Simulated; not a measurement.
Pt wire along [100], 45 atoms a period: electronic bands.

Computed with an electronic-structure code: DFT PBE, plane waves, PAW; bands of a perfect wire; PAW set soft_1. Settings: cutoff 420 eV, 1×1×22 k-mesh, Fermi-Dirac occupations, smearing width 0.05 eV, PAW set soft 1. The program's warnings: xc potential rough in thin density. Spin-orbit coupling is left out.

The electronic bands at the labelled points (eV, zero at the Fermi level; # counts the bands kept):

```tsv
point	#53	#54	#55	#56	#57	#58	#59	#60
Γ	0.01	0.05	0.05	0.07	0.07	0.09	0.09	0.11
halfway	-0.04	-0.04	-0.03	-0.01	-0.01	0.03	0.03	0.05
Z	-0.16	-0.15	-0.15	-0.12	-0.12	-0.11	-0.10	-0.07
```

Q: What are the main numbers here, and why do they look so?

Of the bands kept, 10 cross the Fermi level on this path. An even count of 810 valence electrons could fill 405 bands, but bands overlap in energy here, so the system is a metal.

Run time: 34 s on 1 × NVIDIA GB200 (shared by up to 2 runs) with 16 threads of Arm Neoverse V2, shared host (SCF, bands and DOS, PBE, Pt, 45 atoms, k-mesh 1×1×22, cutoff 420 eV).

[Logs are printed without paths, hosts, clocks, repeated set-up lines and the standing remarks that a program may print on its own settings, such as how far it seeks lower states.]

[Hosts, paths, dates, database ids (printed as entryN), source tags and the programs' standing remarks are cut or masked in the printed files.]
